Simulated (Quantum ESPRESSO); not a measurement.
# 2H-WTe2, 1 layer, rectangular cell, stepped through strain along the second axis, part 6 of 7

Aim: how the results for 2H-WTe2, 1 layer, rectangular cell change with strain along the second axis.

Quantum ESPRESSO 7.5; plane-wave DFT, PBE, GBRV ultrasoft pseudopotentials.

So far. Step 6 (Bands along a path, -4 %): Along this path the valence top lies between Γ and X and the conduction bottom between S and Y. Step 7 (Relaxation with pw.x, -3 %): The relaxation lowers the energy by 3 meV an atom.

## 9. Relaxing the ions, 3 %

m7.relax.in

```
&control
  prefix = 'm7.relax'
  outdir = './out'
  pseudo_dir = './pseudo'
  nstep = 40
  forc_conv_thr = 0.0003
  calculation = 'relax'
  tstress = .true.
/
&system
  ibrav = 0
  nat = 6
  ntyp = 2
  ecutwfc = 50
  ecutrho = 250
  occupations = 'smearing'
  smearing = 'fd'
  degauss = 0.002
/
&electrons
  conv_thr = 1e-09
  mixing_beta = 0.4
  electron_maxstep = 120
  mixing_mode = 'plain'
/
&ions
/
ATOMIC_SPECIES
  Te  127.6000  te_pbe_v1.uspp.F.UPF
  W   183.8400  w_pbe_v1.2.uspp.F.UPF
CELL_PARAMETERS angstrom
  3.56721192500000 0.00000000000000 0.00000000000000
  0.00000000000000 6.36435193689000 0.00000000000000
  0.00000000000000 0.00000000000000 18.98363184400000
ATOMIC_POSITIONS crystal
  Te  0.999999999900 0.333329876100 0.404193971000
  Te  0.500000000000 0.833330108800 0.404193965800
  W   0.000000000000 0.000006645800 0.500000000000
  W   0.500000000000 0.500006717600 0.500000000000
  Te  0.999999999900 0.333329876100 0.595806029000
  Te  0.500000000000 0.833330108800 0.595806034200
K_POINTS automatic
  8 6 1 0 0 0
```

Launch:

```bash
> OMP_NUM_THREADS=1 mpirun -n 4 pw.x -nk 2 -in m7.relax.in > m7.relax.out
```

What it wrote:

```text
[banner, memory and clock lines left out]
Program PWSCF v.7.5 starts
[...]
Message from routine setup:
[...]
number of electrons       =        52.00
     number of Kohn-Sham states=           31
     kinetic-energy cutoff     =      50.0000  Ry
     charge density cutoff     =     250.0000  Ry
[...]
number of k points=    20  Fermi-Dirac smearing, width (Ry)=  0.0020
[...]
Dense  grid:   193985 G-vectors     FFT dimensions: (  36,  64, 192)
[...]
negative rho (up, down):  1.281E-01 0.000E+00
     Starting wfcs are   42 randomized atomic wfcs
[...]
negative rho (up, down):  1.317E-01 0.000E+00
[...]
estimated scf accuracy    <       0.23493133 Ry
[...]
negative rho (up, down):  1.322E-01 0.000E+00
[...]
estimated scf accuracy    <       0.36368004 Ry
[...]
negative rho (up, down):  1.355E-01 0.000E+00
[...]
estimated scf accuracy    <       0.01361107 Ry
[...]
negative rho (up, down):  1.359E-01 0.000E+00
[...]
estimated scf accuracy    <       0.02253363 Ry
[...]
negative rho (up, down):  1.364E-01 0.000E+00
[...]
estimated scf accuracy    <       0.00273245 Ry
[...]
negative rho (up, down):  1.369E-01 0.000E+00
[...]
estimated scf accuracy    <       0.00695912 Ry
[...]
negative rho (up, down):  1.369E-01 0.000E+00
[...]
estimated scf accuracy    <       0.00054232 Ry
[...]
negative rho (up, down):  1.368E-01 0.000E+00
[...]
estimated scf accuracy    <       0.00002075 Ry
[...]
negative rho (up, down):  1.368E-01 0.000E+00
[...]
estimated scf accuracy    <       0.00005850 Ry
[...]
negative rho (up, down):  1.366E-01 0.000E+00
[...]
estimated scf accuracy    <       0.00003075 Ry
[...]
negative rho (up, down):  1.366E-01 0.000E+00
[...]
estimated scf accuracy    <       0.00000010 Ry
[...]
negative rho (up, down):  1.366E-01 0.000E+00
[...]
estimated scf accuracy    <       0.00000007 Ry
[...]
negative rho (up, down):  1.366E-01 0.000E+00
[...]
estimated scf accuracy    <          5.0E-09 Ry
[...]
negative rho (up, down):  1.366E-01 0.000E+00
[...]
estimated scf accuracy    <       0.00000001 Ry
[...]
negative rho (up, down):  1.366E-01 0.000E+00
[...]
the Fermi energy is     1.0814 ev
!    total energy              =    -424.28971698 Ry
     estimated scf accuracy    <          7.7E-10 Ry
     smearing contrib. (-TS)   =      -0.00000000 Ry
     internal energy E=F+TS    =    -424.28971698 Ry
[...]
one-electron contribution =   -1506.40721342 Ry
     hartree contribution      =     754.20472095 Ry
     xc contribution           =    -140.12979376 Ry
     ewald contribution        =     468.04256924 Ry
     convergence has been achieved in  15 iterations
     negative rho (up, down):  1.366E-01 0.000E+00
[...]
Total force =     0.025484     Total SCF correction =     0.000052
[...]
negative rho (up, down):  1.366E-01 0.000E+00
[...]
negative rho (up, down):  1.365E-01 0.000E+00
[...]
negative rho (up, down):  1.365E-01 0.000E+00
[...]
estimated scf accuracy    <       0.00003404 Ry
[...]
negative rho (up, down):  1.365E-01 0.000E+00
[...]
estimated scf accuracy    <       0.00005210 Ry
[...]
negative rho (up, down):  1.365E-01 0.000E+00
[...]
estimated scf accuracy    <       0.00000187 Ry
[...]
negative rho (up, down):  1.365E-01 0.000E+00
[...]
estimated scf accuracy    <       0.00000181 Ry
[...]
negative rho (up, down):  1.365E-01 0.000E+00
[...]
estimated scf accuracy    <       0.00000182 Ry
[...]
negative rho (up, down):  1.365E-01 0.000E+00
[...]
estimated scf accuracy    <       0.00000006 Ry
[...]
negative rho (up, down):  1.365E-01 0.000E+00
[...]
estimated scf accuracy    <       0.00000001 Ry
[...]
negative rho (up, down):  1.365E-01 0.000E+00
[...]
the Fermi energy is     1.0615 ev
!    total energy              =    -424.29027102 Ry
     estimated scf accuracy    <          1.7E-10 Ry
     smearing contrib. (-TS)   =      -0.00000000 Ry
     internal energy E=F+TS    =    -424.29027102 Ry
[...]
one-electron contribution =   -1508.69115818 Ry
     hartree contribution      =     755.33987759 Ry
     xc contribution           =    -140.14581465 Ry
     ewald contribution        =     469.20682422 Ry
     convergence has been achieved in   8 iterations
     negative rho (up, down):  1.365E-01 0.000E+00
[...]
Total force =     0.018013     Total SCF correction =     0.000029
[...]
negative rho (up, down):  1.365E-01 0.000E+00
[...]
negative rho (up, down):  1.364E-01 0.000E+00
[...]
negative rho (up, down):  1.364E-01 0.000E+00
[...]
estimated scf accuracy    <       0.00004270 Ry
[...]
negative rho (up, down):  1.364E-01 0.000E+00
[...]
estimated scf accuracy    <       0.00006455 Ry
[...]
negative rho (up, down):  1.364E-01 0.000E+00
[...]
estimated scf accuracy    <       0.00000218 Ry
[...]
negative rho (up, down):  1.364E-01 0.000E+00
[...]
estimated scf accuracy    <       0.00000193 Ry
[...]
negative rho (up, down):  1.364E-01 0.000E+00
[...]
estimated scf accuracy    <       0.00000181 Ry
[...]
negative rho (up, down):  1.364E-01 0.000E+00
[...]
estimated scf accuracy    <       0.00000009 Ry
[...]
negative rho (up, down):  1.364E-01 0.000E+00
[...]
estimated scf accuracy    <       0.00000001 Ry
[...]
negative rho (up, down):  1.364E-01 0.000E+00
[...]
estimated scf accuracy    <          5.3E-10 Ry
[...]
negative rho (up, down):  1.364E-01 0.000E+00
[...]
estimated scf accuracy    <          5.9E-11 Ry
[...]
negative rho (up, down):  1.364E-01 0.000E+00
[...]
the Fermi energy is     1.0533 ev
!    total energy              =    -424.29065442 Ry
     estimated scf accuracy    <          1.7E-11 Ry
     smearing contrib. (-TS)   =      -0.00000000 Ry
     internal energy E=F+TS    =    -424.29065442 Ry
[...]
one-electron contribution =   -1511.23858050 Ry
     hartree contribution      =     756.60634948 Ry
     xc contribution           =    -140.16391934 Ry
     ewald contribution        =     470.50549594 Ry
     convergence has been achieved in  10 iterations
     negative rho (up, down):  1.364E-01 0.000E+00
[...]
Total force =     0.009943     Total SCF correction =     0.000024
[...]
negative rho (up, down):  1.364E-01 0.000E+00
[...]
negative rho (up, down):  1.362E-01 0.000E+00
[...]
negative rho (up, down):  1.362E-01 0.000E+00
[...]
estimated scf accuracy    <       0.00006837 Ry
[...]
negative rho (up, down):  1.362E-01 0.000E+00
[...]
estimated scf accuracy    <       0.00010167 Ry
[...]
negative rho (up, down):  1.362E-01 0.000E+00
[...]
estimated scf accuracy    <       0.00000324 Ry
[...]
negative rho (up, down):  1.362E-01 0.000E+00
[...]
estimated scf accuracy    <       0.00000289 Ry
[...]
negative rho (up, down):  1.362E-01 0.000E+00
[...]
estimated scf accuracy    <       0.00000078 Ry
[...]
negative rho (up, down):  1.362E-01 0.000E+00
[...]
estimated scf accuracy    <       0.00000017 Ry
[...]
negative rho (up, down):  1.362E-01 0.000E+00
[...]
estimated scf accuracy    <       0.00000001 Ry
[...]
negative rho (up, down):  1.362E-01 0.000E+00
[...]
estimated scf accuracy    <          2.8E-09 Ry
[...]
negative rho (up, down):  1.362E-01 0.000E+00
[...]
estimated scf accuracy    <          1.1E-10 Ry
[...]
negative rho (up, down):  1.362E-01 0.000E+00
[...]
estimated scf accuracy    <          2.3E-10 Ry
[...]
negative rho (up, down):  1.362E-01 0.000E+00
[...]
the Fermi energy is     1.0291 ev
!    total energy              =    -424.29082061 Ry
     estimated scf accuracy    <          4.2E-12 Ry
     smearing contrib. (-TS)   =      -0.00000000 Ry
     internal energy E=F+TS    =    -424.29082061 Ry
[...]
one-electron contribution =   -1514.47792047 Ry
     hartree contribution      =     758.21655906 Ry
     xc contribution           =    -140.18721641 Ry
     ewald contribution        =     472.15775721 Ry
     convergence has been achieved in  11 iterations
     negative rho (up, down):  1.362E-01 0.000E+00
[...]
Total force =     0.001705     Total SCF correction =     0.000005
[...]
negative rho (up, down):  1.362E-01 0.000E+00
[...]
negative rho (up, down):  1.362E-01 0.000E+00
[...]
negative rho (up, down):  1.362E-01 0.000E+00
[...]
estimated scf accuracy    <       0.00000006 Ry
[...]
negative rho (up, down):  1.362E-01 0.000E+00
[...]
estimated scf accuracy    <       0.00000003 Ry
[...]
negative rho (up, down):  1.362E-01 0.000E+00
[...]
estimated scf accuracy    <       0.00000002 Ry
[...]
negative rho (up, down):  1.362E-01 0.000E+00
[...]
estimated scf accuracy    <       0.00000001 Ry
[...]
negative rho (up, down):  1.362E-01 0.000E+00
[...]
estimated scf accuracy    <          4.3E-10 Ry
[...]
negative rho (up, down):  1.362E-01 0.000E+00
[...]
estimated scf accuracy    <          6.4E-10 Ry
[...]
negative rho (up, down):  1.362E-01 0.000E+00
[...]
the Fermi energy is     1.0281 ev
!    total energy              =    -424.29082286 Ry
     estimated scf accuracy    <          1.3E-11 Ry
     smearing contrib. (-TS)   =      -0.00000000 Ry
     internal energy E=F+TS    =    -424.29082286 Ry
[...]
one-electron contribution =   -1514.51128119 Ry
     hartree contribution      =     758.23312153 Ry
     xc contribution           =    -140.18749264 Ry
     ewald contribution        =     472.17482944 Ry
     convergence has been achieved in   7 iterations
     negative rho (up, down):  1.362E-01 0.000E+00
[...]
Total force =     0.001000     Total SCF correction =     0.000008
[...]
negative rho (up, down):  1.362E-01 0.000E+00
[...]
negative rho (up, down):  1.363E-01 0.000E+00
[...]
negative rho (up, down):  1.363E-01 0.000E+00
[...]
estimated scf accuracy    <       0.00000014 Ry
[...]
negative rho (up, down):  1.363E-01 0.000E+00
[...]
estimated scf accuracy    <       0.00000013 Ry
[...]
negative rho (up, down):  1.363E-01 0.000E+00
[...]
estimated scf accuracy    <       0.00000002 Ry
[...]
negative rho (up, down):  1.363E-01 0.000E+00
[...]
estimated scf accuracy    <          6.2E-09 Ry
[...]
negative rho (up, down):  1.363E-01 0.000E+00
[...]
estimated scf accuracy    <          7.0E-09 Ry
[...]
negative rho (up, down):  1.363E-01 0.000E+00
[...]
estimated scf accuracy    <          1.5E-10 Ry
[...]
negative rho (up, down):  1.363E-01 0.000E+00
[...]
estimated scf accuracy    <          1.7E-10 Ry
[...]
negative rho (up, down):  1.363E-01 0.000E+00
[...]
estimated scf accuracy    <          1.8E-11 Ry
[...]
negative rho (up, down):  1.363E-01 0.000E+00
[...]
estimated scf accuracy    <          1.3E-11 Ry
[...]
negative rho (up, down):  1.363E-01 0.000E+00
[...]
the Fermi energy is     1.0273 ev
!    total energy              =    -424.29082403 Ry
     estimated scf accuracy    <          1.5E-12 Ry
     smearing contrib. (-TS)   =      -0.00000000 Ry
     internal energy E=F+TS    =    -424.29082403 Ry
[...]
one-electron contribution =   -1514.60951240 Ry
     hartree contribution      =     758.28201087 Ry
     xc contribution           =    -140.18825134 Ry
     ewald contribution        =     472.22492883 Ry
     convergence has been achieved in  10 iterations
     negative rho (up, down):  1.363E-01 0.000E+00
[...]
Total force =     0.000158     Total SCF correction =     0.000002
[...]
negative rho (up, down):  1.363E-01 0.000E+00
[...]
```

Elapsed: 7.5 min, on 4 MPI ranks of Arm Neoverse V1, shared host; peak memory 1.8 GiB; 30 min of CPU time.

Relaxation path:

| step | energy less that of the first step (eV) | largest force (eV/Å) |
| --- | --- | --- |
| 1 | 0.0000 | 0.3013 |
| 2 | -0.0075 | 0.2173 |
| 3 | -0.0128 | 0.1237 |
| 4 | -0.0150 | 0.0245 |
| 5 | -0.0150 | 0.0139 |
| 6 | -0.0151 | 0.0022 |

The atoms that moved most (Å):

| atom | dx | dy | dz | length |
| --- | --- | --- | --- | --- |
| Te2 | 0.000 | -0.005 | 0.021 | 0.022 |
| Te6 | 0.000 | -0.005 | -0.021 | 0.022 |
| Te1 | 0.000 | -0.005 | 0.021 | 0.022 |
| Te5 | 0.000 | -0.005 | -0.021 | 0.022 |
| W3 | 0.000 | 0.010 | 0.000 | 0.010 |
| W4 | 0.000 | 0.010 | 0.000 | 0.010 |

The relaxation lowers the energy by 3 meV an atom.

This step gave:

| Property | Result |
| --- | --- |
| free energy | -5772.7707 eV |
| Fermi energy | 1.027 eV |

## 10. Self-consistent run, 3 %

m7.scf.in

```
&control
  prefix = 'm7.scf'
  outdir = './out'
  pseudo_dir = './pseudo'
  calculation = 'scf'
  tprnfor = .true.
/
&system
  ibrav = 0
  nat = 6
  ntyp = 2
  ecutwfc = 40
  ecutrho = 200
  occupations = 'smearing'
  smearing = 'fd'
  degauss = 0.002
  nbnd = 30
/
&electrons
  conv_thr = 1e-09
  mixing_beta = 0.4
  electron_maxstep = 120
  mixing_mode = 'plain'
/
ATOMIC_SPECIES
  Te  127.6000  te_pbe_v1.uspp.F.UPF
  W   183.8400  w_pbe_v1.2.uspp.F.UPF
CELL_PARAMETERS angstrom
  3.56721192500000 0.00000000000000 0.00000000000000
  0.00000000000000 6.36435193689000 0.00000000000000
  0.00000000000000 0.00000000000000 18.98363184400000
ATOMIC_POSITIONS crystal
  Te  0.999999999900 0.332553555700 0.405310330200
  Te  0.500000000000 0.832553666500 0.405310574300
  W   0.000000000000 0.001559936800 0.500000000000
  W   0.500000000000 0.501558952000 0.500000000000
  Te  0.999999999900 0.332553555700 0.594689669800
  Te  0.500000000000 0.832553666500 0.594689425700
K_POINTS automatic
  8 6 1 0 0 0
```

Launch:

```bash
> OMP_NUM_THREADS=1 mpirun -n 4 pw.x -nk 2 -in m7.scf.in > m7.scf.out
```

What it wrote:

```text
[banner, memory and clock lines left out]
Program PWSCF v.7.5 starts
[...]
Message from routine setup:
[...]
number of electrons       =        52.00
     number of Kohn-Sham states=           30
     kinetic-energy cutoff     =      40.0000  Ry
     charge density cutoff     =     200.0000  Ry
[...]
number of k points=    20  Fermi-Dirac smearing, width (Ry)=  0.0020
[...]
Dense  grid:   138861 G-vectors     FFT dimensions: (  32,  60, 162)
[...]
negative rho (up, down):  1.338E-01 0.000E+00
     Starting wfcs are   42 randomized atomic wfcs
[...]
negative rho (up, down):  1.366E-01 0.000E+00
[...]
estimated scf accuracy    <       0.23145977 Ry
[...]
negative rho (up, down):  1.369E-01 0.000E+00
[...]
estimated scf accuracy    <       0.32510586 Ry
[...]
negative rho (up, down):  1.395E-01 0.000E+00
[...]
estimated scf accuracy    <       0.01445817 Ry
[...]
negative rho (up, down):  1.397E-01 0.000E+00
[...]
estimated scf accuracy    <       0.04198721 Ry
[...]
negative rho (up, down):  1.403E-01 0.000E+00
[...]
estimated scf accuracy    <       0.00797535 Ry
[...]
negative rho (up, down):  1.404E-01 0.000E+00
[...]
estimated scf accuracy    <       0.00440575 Ry
[...]
negative rho (up, down):  1.405E-01 0.000E+00
[...]
estimated scf accuracy    <       0.00119119 Ry
[...]
negative rho (up, down):  1.405E-01 0.000E+00
[...]
estimated scf accuracy    <       0.00050356 Ry
[...]
negative rho (up, down):  1.405E-01 0.000E+00
[...]
estimated scf accuracy    <       0.00001418 Ry
[...]
negative rho (up, down):  1.404E-01 0.000E+00
[...]
estimated scf accuracy    <       0.00000628 Ry
[...]
negative rho (up, down):  1.404E-01 0.000E+00
[...]
estimated scf accuracy    <       0.00000014 Ry
[...]
negative rho (up, down):  1.404E-01 0.000E+00
[...]
estimated scf accuracy    <       0.00000005 Ry
[...]
negative rho (up, down):  1.403E-01 0.000E+00
[...]
estimated scf accuracy    <       0.00000014 Ry
[...]
negative rho (up, down):  1.403E-01 0.000E+00
[...]
estimated scf accuracy    <          4.7E-09 Ry
[...]
negative rho (up, down):  1.403E-01 0.000E+00
[...]
estimated scf accuracy    <       0.00000002 Ry
[...]
negative rho (up, down):  1.403E-01 0.000E+00
[...]
estimated scf accuracy    <          1.9E-09 Ry
[...]
negative rho (up, down):  1.403E-01 0.000E+00
[...]
the Fermi energy is     1.0253 ev
!    total energy              =    -424.28040643 Ry
     estimated scf accuracy    <          1.1E-10 Ry
     smearing contrib. (-TS)   =      -0.00000000 Ry
     internal energy E=F+TS    =    -424.28040643 Ry
[...]
one-electron contribution =   -1514.57594166 Ry
     hartree contribution      =     758.26028334 Ry
     xc contribution           =    -140.18967696 Ry
     ewald contribution        =     472.22492884 Ry
     convergence has been achieved in  17 iterations
     negative rho (up, down):  1.403E-01 0.000E+00
[...]
Total force =     0.000167     Total SCF correction =     0.000013
[...]
```

Run time: 84 s. Hardware: 4 MPI ranks; peak memory 1.3 GiB; 5.6 min of CPU time.

Read from the output:

```
free energy                          : -5772.6290 eV
Fermi energy                         : 1.025 eV
valence top, on the run's zero       : 0.4909 eV
conduction bottom, on the run's zero : 1.571 eV
gap by band count                    : 1.080 eV
```

[end of part 6 of 7]

[Logs are printed without paths, hosts, clocks, repeated set-up lines and the standing remarks that a program may print on its own settings, such as how far it seeks lower states.]

[Hosts, paths, dates, database ids (printed as entryN), source tags and the programs' standing remarks are cut or masked in the printed files.]

[Maps of the electrostatic potential energy from the unnamed code leave out the sawtooth potential of an applied field or a dipole correction, so their vacuum need not be flat; planar profiles and work functions include it.]
